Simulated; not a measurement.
# Scatterers in a linear Li chain, part 2 of 5

Which defect blocks the current most, and in which spin?

DFT PBE, plane waves, PAW; relaxation of a chain's period (the session's first sound run).

So far. Step 2 (Relaxation of atoms and period): The cell's length comes to 3.011 Å with no moment. That is +26 % against the start, more than a small adjustment.

### Step 3. The wire at its relaxed period

This step: DFT PBE, plane waves, PAW; channels and complex bands of a perfect chain.

At the relaxed period the Bloch states of the perfect chain are found at each energy: those that move forward count the open channels, and those that decay describe how a disturbance dies away inside the wire itself. An energy step of 0.035 eV is under the 0.039 eV that the program asks for its thermal average at 300 K.

input.yaml reads:

```yaml
crystal:
  lattice:
    - [7.5, 0.0, 0.0]
    - [0.0, 7.5, 0.0]
    - [0.0, 0.0, 3.0114145677]
  atoms:
    - { symbol: Li, position: [0.5, 0.5, 0.0] }
kpoints:
  mp_grid: { grid: [1, 1, 27] }
scf:
  occupations: { method: fermi_dirac, width: 0.05 }
hamiltonian:
  xc: pbe
output:
  transmission:
    e_range: [-2, 2]
    de: 0.035
    kmesh: [1, 1]
    reduced_basis: true
    leads: [[0, 0]]
```

On the command line:

```bash
> dft run input.yaml --threads 4 --pin off --max-ram 8192MiB --backend cpu --events-out ev --progress --plain --runs-dir out
```

Numbers of over 12 decimals in the logs are rounded to 6 here.

What it wrote:

```text
[...]
Crystal: 1 atoms, lattice volume = 169.392 Å³
Basis set: ecut = 420 eV, 3323 PW (Γ)
Bands: 6, of which v1, the nominal top of the filled ones, is band 2 counted from 1 (1 counted from 0)
Symmetry: 16 space group operations
[...]
k-points: 14 of 27
[...]
SCF iter   1: F=—  HF=-203.727097 eV  |F-HF|=—  |Δ(HF+E_count)|=         —  Δρ=7.01e-4  dr2=6.10e-3  ethr=1.77e-3  ⟨swp⟩=4.6  Hψ=687  notcnv=0
[...]
SCF iter   6: F=-203.726421 eV  HF=-203.726421 eV  |F-HF|=7.43e-10  |Δ(HF+E_count)|=   2.67e-8  Δρ=3.14e-7  dr2=1.17e-10  ethr=1.53e-10  ⟨swp⟩=1.4  Hψ=262  notcnv=0
SCF 1 converged in 6 iterations: F = -203.726421 eV  dr2 = 1.17e-10
[...]
transmission: 4 of 24 steps passed
transmission: 8 of 24 steps passed
[...]
transmission: 24 of 24 steps passed
SCF converged after 6 iterations
Free energy (F): -203.726421 eV
[...]
Internal energy: -203.720566 eV  (E = F + TS)
E sigma→0 (E₀):  -203.723494 eV
Entropy (-TS):   -0.005855 eV (-5.855 meV/atom)
Fermi energy:    -2.786402 eV
[...]
--- Band table (eV; the first three rows and the last of 14) ---
[...]
--- Transmission ---
  basis      : 497 plane waves across, 4 finite elements along
  points     : 1, standing for a mesh of 1 x 1
  filling    : by the input's occupations and mesh, since the crystals that have channels conduct as metals do. If one of these is a semiconductor, that mesh has misplaced its level
  energies   : 115 from -2.000000 to 1.990000 eV about the Fermi level, 0.035000 eV apart; the leads are filled to 0.000000 eV, and channels, transmission and decay are at -0.005000 eV
  crystal 0  : Li1, at the sites [0, 0], period 3.0114 Å: whole cells are its period
    offset         : up to 0.0000 Å between an atom of the period and one for which it stands
    filled         : 8.0 meV over the level at which it is neutral
    channels       : 1.000000e0 a spin
    conductance    : 1.3774e14 S/m² at 300 K; may be off by some 0.0 % by where its bands' edges are placed, 0.0 % from the distance to neutral
```

Elapsed: 4.7 s, on 4 threads of Arm Neoverse V2, shared host; peak memory 0.35 GiB; 16 s of CPU time.

Numbers from this step:

```yaml
energy_at_zero_smearing: -203.7235 eV
channels_at_the_energy_nearest_the_fermi_level_one_spin: 1
conductance_of_the_lead_as_this_run_defines_it: 1.0000 G₀
band_gap: 0 eV
```

Table of open channels of the lead, one spin by energy, zero at the Fermi level:

energy (eV), open channels of the lead, one spin and a bar:
```
   -0.810       0.00 
   -0.600       1.00 ###############
   -0.390       1.00 ###############
   -0.215       1.00 ###############
   -0.005       1.00 ###############
    0.205       1.00 ###############
    0.415       1.00 ###############
    0.590       1.00 ###############
    0.800       1.00 ###############
    1.010       1.00 ###############
    1.185       1.00 ###############
    1.395       0.00 
    1.605       0.00 
    1.815       2.00 ##############################
```

The slowest values at each energy, most degenerate partners merged, listed up to 1.5 1/Å. Table of Im kz of the slowest decaying states by energy, zero at the Fermi level:

| energy (eV) | decay 1 (Å⁻¹) | decay 2 (Å⁻¹) | decay 3 (Å⁻¹) | decay 4 (Å⁻¹) |
| --- | --- | --- | --- | --- |
| -2.000 | 0.641 | 1.00 | 1.24 | 1.25 |
| -1.790 | 0.585 | 0.973 | 1.21 | 1.23 |
| -1.615 | 0.534 | 0.949 | 1.19 | 1.20 |
| -1.405 | 0.464 | 0.919 | 1.17 | 1.18 |
| -1.195 | 0.381 | 0.888 | 1.15 | 1.15 |
| -0.985 | 0.273 | 0.856 | 1.12 | 1.13 |
| -0.810 | 0.120 | 0.829 | 1.10 | 1.10 |
| -0.600 | 0.794 | 1.07 | 1.08 | 1.29 |
| -0.390 | 0.759 | 1.04 | 1.05 | 1.27 |
| -0.215 | 0.727 | 1.02 | 1.03 | 1.26 |
| -0.005 | 0.688 | 0.989 | 1.00 | 1.23 |
| 0.205 | 0.646 | 0.957 | 0.974 | 1.21 |
| 0.415 | 0.601 | 0.924 | 0.945 | 1.19 |
| 0.590 | 0.561 | 0.895 | 0.920 | 1.17 |
| 0.800 | 0.509 | 0.859 | 0.890 | 1.14 |
| 1.010 | 0.451 | 0.822 | 0.858 | 1.12 |
| 1.185 | 0.396 | 0.789 | 0.831 | 1.10 |
| 1.395 | 0.0363 | 0.317 | 0.748 | 0.797 |
| 1.605 | 0.132 | 0.211 | 0.704 | 0.762 |
| 1.815 | 0.172 | 0.657 | 0.725 | 1.02 |

By hand: the program gives 1.3774 × 10^14 S/m² over the cell's cross-section of 56.25 Å² = 5.625 × 10^-19 m², so one cell conducts 7.748 × 10^-5 S. Divided by G0 = 2e²/h = 7.748 × 10^-5 S this is 1.000 G0, a resistance of 12.9 kΩ.

At the computed energy nearest the Fermi level there are 1 channel a spin, and the thermal average gives 1.000 G₀.

### Step 4. Relaxation of the scattering region, 13 atoms

This step: DFT PBE, plane waves, PAW; relaxation of a junction in a chain, ends held.

System of this step: linear Li chain, one Li replaced by Sc. The cell holds 13 atoms: 12 Li and 1 Sc. Its edges and angles: a = 7.500 Å, b = 7.500 Å, c = 39.904 Å, α = 90.0°, β = 90.0°, γ = 90.0°. Regions: held atoms, 7 atoms (7 Li); free atoms, 6 atoms (5 Li and 1 Sc). Vacuum lies along a and b. The structure's axis is c.

6 atoms at the defect are free to relax, while 7 stay where the perfect chain has them, so that the ends still repeat as a lead.

input.yaml reads:

```yaml
crystal:
  lattice:
    - [7.5, 0.0, 0.0]
    - [0.0, 7.5, 0.0]
    - [0.0, 0.0, 39.90438938]
  atoms:
    - { symbol: Li, position: [0.5, 0.5, 0.0] }
    - { symbol: Li, position: [0.5, 0.5, 0.075465747] }
    - { symbol: Li, position: [0.5, 0.5, 0.150931495] }
    - { symbol: Li, position: [0.5, 0.5, 0.226397242] }
    - { symbol: Li, position: [0.5, 0.5, 0.301862989] }
    - { symbol: Li, position: [0.5, 0.5, 0.377328737] }
    - { symbol: Sc, position: [0.5, 0.5, 0.462267126], spin: 1.0 }
    - { symbol: Li, position: [0.5, 0.5, 0.547205516] }
    - { symbol: Li, position: [0.5, 0.5, 0.622671263] }
    - { symbol: Li, position: [0.5, 0.5, 0.698137011] }
    - { symbol: Li, position: [0.5, 0.5, 0.773602758] }
    - { symbol: Li, position: [0.5, 0.5, 0.849068505] }
    - { symbol: Li, position: [0.5, 0.5, 0.924534253] }
magnetization:
  spin_polarized: true
kpoints:
  mp_grid: { grid: [1, 1, 2] }
scf:
  occupations: { method: fermi_dirac, width: 0.05 }
hamiltonian:
  xc: pbe
relax:
  constraints: [{ sites: [0, 1, 2, 3, 10, 11, 12] }]
  f_tol: 0.03
  max_steps: 40
```

What it wrote:

```text
Warning: crystal.symmetry: narrowed to the stabiliser of the relax constraints — unitary ops 16 → 8; lowered at sites 3, 9 (the operations that carried what is held of a site onto what its image site leaves free; the constrained walk keeps no symmetry that its constraints do not admit)
[...]
Crystal: 13 atoms, lattice volume = 2244.622 Å³
Basis set: ecut = 420 eV, 43973 PW (Γ), exchange–correlation on 108×108×540 points (8 copies of the dense FFT grid, shifted against one another)
Bands: 37, of which v1, the nominal top of the filled ones, is band 24 counted from 1 (23 counted from 0)
Symmetry: 8 space group operations
k-points: 2
[...]
Starting moments: Σ|m| = 1 μB on 1 of 13 sites
[...]
SCF iter   1: F=—  HF=-4577.067218 eV  |F-HF|=—  |Δ(HF+E_count)|=         —  Δρ=2.53e-3 (↑2.53e-3 ↓1.55e-3)  dr2=2.06e0  dr2_m=1.96e-2  M=1.078 μB ∫|m|=1.081 μB  β_m=0.30  ethr=3.10e-3  ⟨swp⟩=17.0  Hψ=998  notcnv=0
[...]
SCF iter  27: F=-4577.645724 eV  HF=-4577.645739 eV  |F-HF|=1.48e-5  |Δ(HF+E_count)|=   3.01e-5  Δρ=9.55e-6 (↑9.55e-6 ↓3.16e-6)  dr2=7.47e-6  dr2_m=4.30e-7  M=1.008 μB ∫|m|=7.641 μB  ethr=1.08e-8  ⟨swp⟩=2.5  Hψ=436  notcnv=0
at 6 of the mixer's solves, the last at iteration 15, it left a direction of its history that read negative out of its fit and stepped the other way along it
SCF 1 converged in 27 iterations: F = -4577.645724 eV  dr2 = 7.47e-6
[...]
relax step   1: F+E_penalty+E_count = -4577.64572445 eV  Δ(F+E_penalty+E_count) = +0.000e0 eV  max|allowed force component| = 1.194e-1 eV/Å  Δτ_max = 0.0000 Å  (27 SCF iters, dr2 threshold 2.25e-5 eV, accepted)
[...]
Starting moments: Σ|m| = 1 μB on 1 of 13 sites; this step starts from the density that it was given
[...]
SCF iter   9: F=-4577.656954 eV  HF=-4577.656954 eV  |F-HF|=3.71e-7  |Δ(HF+E_count)|=   5.26e-8  Δρ=1.67e-7 (↑1.67e-7 ↓1.43e-7)  dr2=4.75e-9  dr2_m=2.72e-10  M=1.011 μB ∫|m|=7.641 μB  ethr=1.68e-10  ⟨swp⟩=3.0  Hψ=412  notcnv=0
SCF 2 converged in 9 iterations: F = -4577.656954 eV  dr2 = 4.75e-9
[...]
relax step   2: F+E_penalty+E_count = -4577.65695410 eV  Δ(F+E_penalty+E_count) = -1.123e-2 eV  max|allowed force component| = 6.108e-2 eV/Å  Δτ_max = 0.0696 Å  (9 SCF iters, accepted)
SCF iter   1: F=—  HF=-4577.659741 eV  |F-HF|=—  |Δ(HF+E_count)|=         —  Δρ=1.13e-4 (↑1.13e-4 ↓7.61e-5)  dr2=6.56e-4  dr2_m=9.04e-5  M=1.015 μB ∫|m|=7.645 μB  β_m=0.65  ethr=1.31e-5  ⟨swp⟩=3.5  Hψ=344  notcnv=0  defer=4
[...]
SCF iter  10: F=-4577.659994 eV  HF=-4577.659994 eV  |F-HF|=6.86e-9  |Δ(HF+E_count)|=   1.47e-9  Δρ=2.11e-7 (↑2.11e-7 ↓6.06e-8)  dr2=1.63e-9  dr2_m=2.48e-10  M=1.013 μB ∫|m|=7.643 μB  ethr=1.30e-10  ⟨swp⟩=3.0  Hψ=381  notcnv=0
SCF 3 converged in 10 iterations: F = -4577.659994 eV  dr2 = 1.63e-9
relax step   3: F+E_penalty+E_count = -4577.65999376 eV  Δ(F+E_penalty+E_count) = -3.040e-3 eV  max|allowed force component| = 1.553e-2 eV/Å  Δτ_max = 0.0441 Å  (10 SCF iters, accepted)
SCF converged after 10 iterations
Magnetization: 1.0131 μB (24.0065 up, 22.9935 down)
Absolute magnetization: 7.6639 μB (∫|ρ↑−ρ↓|, with the PAW one-centre terms)
[...]
Per-site moments (μB) at R_I (Å): [(-5.554650209925096e-5, 1.242209), (-0.000290843, 1.242209), (-0.000343002, 1.242209), (-0.00652766, 1.242209), (-0.00622829, 1.260603), (-0.040149, 1.260603), (1.027436, 1.356092), (-0.040148, 1.259887), (-0.00600516, 1.259053), (-0.00464625, 1.254614), (0.00145575, 1.242209), (-0.000233589, 1.242209), (-5.5343295683790876e-5, 1.242209)]
Free energy (F): -4577.659994 eV
[...]
Internal energy: -4577.583761 eV  (E = F + TS)
E sigma→0 (E₀):  -4577.621877 eV
Entropy (-TS):   -0.076233 eV (-5.864 meV/atom)
Fermi energy:    -2.658429 eV
[...]
--- Forces (eV/Å), atoms counted from 1 ---
  atom   1  Li    -0.00000000     0.00000000     0.00023518
  atom   2  Li     0.00000000     0.00000000    -0.00092712
  atom   3  Li    -0.00000000     0.00000000     0.00206350
  atom   4  Li    -0.00000000     0.00000000     0.02552910
  atom   5  Li    -0.00000000     0.00000000     0.00092942
  atom   6  Li    -0.00000000     0.00000000     0.01430496
  atom   7  Sc    -0.00000000     0.00000000    -0.00021662
  atom   8  Li    -0.00000000     0.00000000    -0.01553225
  atom   9  Li    -0.00000000     0.00000000    -0.00164536
  atom  10  Li    -0.00000000     0.00000000    -0.00257057
  atom  11  Li     0.00000000     0.00000000    -0.02226107
  atom  12  Li     0.00000000     0.00000000     0.00018130
  atom  13  Li    -0.00000000     0.00000000    -0.00008523
  max |Σ_I F_I| component: 5.25e-6 eV/Å
--- Relaxed structure (3 steps of the walk, 3 accepted, 0 SCFs on fresh bases) ---
  F+E_penalty+E_count = -4577.65999376 eV   max|allowed force component| = 1.553e-2 eV/Å
  atoms:
    - { symbol: Li, position: [0.5, 0.5, -1.9230770608425785e-10] }
    - { symbol: Li, position: [0.5, 0.5, 0.075466] }
    - { symbol: Li, position: [0.5, 0.5, 0.150931] }
    - { symbol: Li, position: [0.5, 0.5, 0.226397] }
    - { symbol: Li, position: [0.5, 0.5, 0.302994] }
    - { symbol: Li, position: [0.5, 0.5, 0.379577] }
    - { symbol: Sc, position: [0.5, 0.5, 0.461970] }
    - { symbol: Li, position: [0.5, 0.5, 0.544354] }
    - { symbol: Li, position: [0.5, 0.5, 0.620894] }
    - { symbol: Li, position: [0.5, 0.5, 0.697383] }
    - { symbol: Li, position: [0.5, 0.5, 0.773603] }
    - { symbol: Li, position: [0.5, 0.5, 0.849069] }
    - { symbol: Li, position: [0.5, 0.5, 0.924534] }
```

Wall time 45 s (4 threads); peak memory 2.5 GiB.

Relaxation path:

| step | energy less that of the first step (eV) | largest force component (eV/Å) |
| --- | --- | --- |
| 1 | 0.0000 | 0.1194 |
| 2 | -0.0112 | 0.0611 |
| 3 | -0.0143 | 0.0155 |

The atoms that moved most (Å):

| atom | dx | dy | dz | length |
| --- | --- | --- | --- | --- |
| Li8 | 0.000 | 0.000 | -0.114 | 0.114 |
| Li6 | 0.000 | 0.000 | 0.090 | 0.090 |
| Li9 | 0.000 | 0.000 | -0.071 | 0.071 |
| Li5 | 0.000 | 0.000 | 0.045 | 0.045 |
| Li10 | 0.000 | 0.000 | -0.030 | 0.030 |
| Sc7 | 0.000 | 0.000 | -0.012 | 0.012 |

Numbers from this step:

```
energy at zero smearing : -4577.6219 eV
total moment            : 1.013 μB
absolute moment         : 7.664 μB
```

Site moment by atom:

| atom | site moment (μB) |
| --- | --- |
| Li1 | 0.00 |
| Li2 | 0.00 |
| Li3 | 0.00 |
| Li4 | -0.01 |
| Li5 | -0.01 |
| Li6 | -0.04 |
| Sc7 | 1.03 |
| Li8 | -0.04 |
| Li9 | -0.01 |
| Li10 | 0.00 |
| Li11 | 0.00 |
| Li12 | 0.00 |
| Li13 | 0.00 |

The largest force component on a free atom ends at 0.016 eV/Å, under the limit of 0.03. Sc ends nearest to Li at 3.29 Å and Li at 3.29 Å; its sphere holds +1.03 μB.

[end of part 2 of 5]

[Logs are printed without paths, hosts, clocks, repeated set-up lines and the standing remarks that a program may print on its own settings, such as how far it seeks lower states.]

[Hosts, paths, dates, database ids (printed as entryN), source tags and the programs' standing remarks are cut or masked in the printed files.]
